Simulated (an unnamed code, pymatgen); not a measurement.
**AlZnGeH: how the pattern answers vacancies on the Ge site 1**

Cell: a = 3.8697 Å, b = 3.8697 Å, c = 4.8652 Å, α = 90.00°, β = 90.00°, γ = 120.00°. All sites:

| atom | x | y | z |
| --- | --- | --- | --- |
| Ge | 2/3 | 1/3 | 0.6740 |
| Zn | 1/3 | 2/3 | 0.9346 |
| Al | 0 | 0 | 0.4331 |
| H | 0 | 0 | 0.0922 |

The structure is made up (other elements in a known structure type) and was relaxed with DFT (PBEsol) in that symmetry; it need not be stable.

Simulated with pymatgen: kinematic powder X-ray diffraction, neutral independent atoms without anomalous dispersion, Lorentz-polarisation factor of an unpolarised beam without monochromator; no thermal factor.

Radiation: Mo Kα (mean) X-rays, λ = 0.71073 Å; lines of intensity 0.1 or more. Sites are counted in the order of the table. The series: vacancies on the Ge site 1. At x = 0.3 the mixed sites hold 0.7 Ge (multiplicity 1), and the other members scale with x.

Line positions don't change along the series; relative intensities do.

```
2θ (°)     hkl  x = 0   0.02    0.2    0.3
  8.38     001   33.0   32.5   28.2   25.7
 12.17     100   11.6   11.4   10.1   10.2
 14.80     101  100.0  100.0  100.0  100.0
 16.80     002    0.6    0.6    1.6    2.4
 20.80     102   49.3   49.0   46.1   44.0
 21.17  2 -1 0   42.3   42.3   41.7   41.0
 22.80  2 -1 1   15.9   15.7   13.7   12.5
 24.49     200    1.9    1.9    1.6    1.6
 25.32     003    2.5    2.4    2.1    2.0
 25.92     201   20.7   20.7   20.7   20.6
 27.14  2 -1 2    0.8    0.9    2.3    3.5
 28.18     103   15.0   15.0   15.0   15.1
 29.85     202   16.5   16.4   15.4   14.7
 32.59  3 -1 0    1.5    1.5    1.3    1.3
 33.23  2 -1 3    6.2    6.1    5.3    4.9
 33.70  3 -1 1   17.7   17.7   17.6   17.6
 33.98     004    3.1    3.1    3.1    3.0
```

Among lines that reach an intensity of 2 and stay in both lists, at x = 0.3 2 -1 2 rises most in proportion (0.8 to 3.5) and 001 falls most (33.0 to 25.7). Each list is scaled to its own strongest line, so a change of that line moves all others; ratios of lines are what counts.

The same ends with neutrons of λ = 2.0775 Å (isotropic B of 0.47 Å² (Ge), 0.5 Å² (Zn), 0.68 Å² (Al) and 1.23 Å² (H)), 2θ from 0° to 80°, the lines of either list (24 at most); a dash means under 0.1:

```
2θ (°)     hkl  x = 0    0.3
 24.66     001   44.0   33.0
 36.11     100   28.3   21.9
 44.22     101  100.0  100.0
 50.56     002    1.0    3.4
 63.69     102   72.9   61.6
 64.94  2 -1 0   34.1   28.2
 70.59  2 -1 1   39.4   29.4
 76.62     200    7.8    5.9
 79.66     003    5.0    4.1
```

Measured cost of this study's runs, whether or not they are used above (AlZnGeH), all on 4 threads of Arm Neoverse V2, shared host:

| program | run | level | atoms | k-mesh | cutoff | runs | wall time |
| --- | --- | --- | --- | --- | --- | --- | --- |
| pymatgen | X-ray powder pattern | – | – | – | – | 3 | 1.2 s each |
| pymatgen | neutron powder pattern | – | – | – | – | 2 | 1.2 to 1.3 s each |
| unnamed code | cell relaxation | PBEsol | 4 | 8×8×6 | 420 eV | 1 | 19 s |

[Logs are printed without paths, hosts, clocks, repeated set-up lines and the standing remarks that a program may print on its own settings, such as how far it seeks lower states.]

[A formula made up here can match a known compound.]
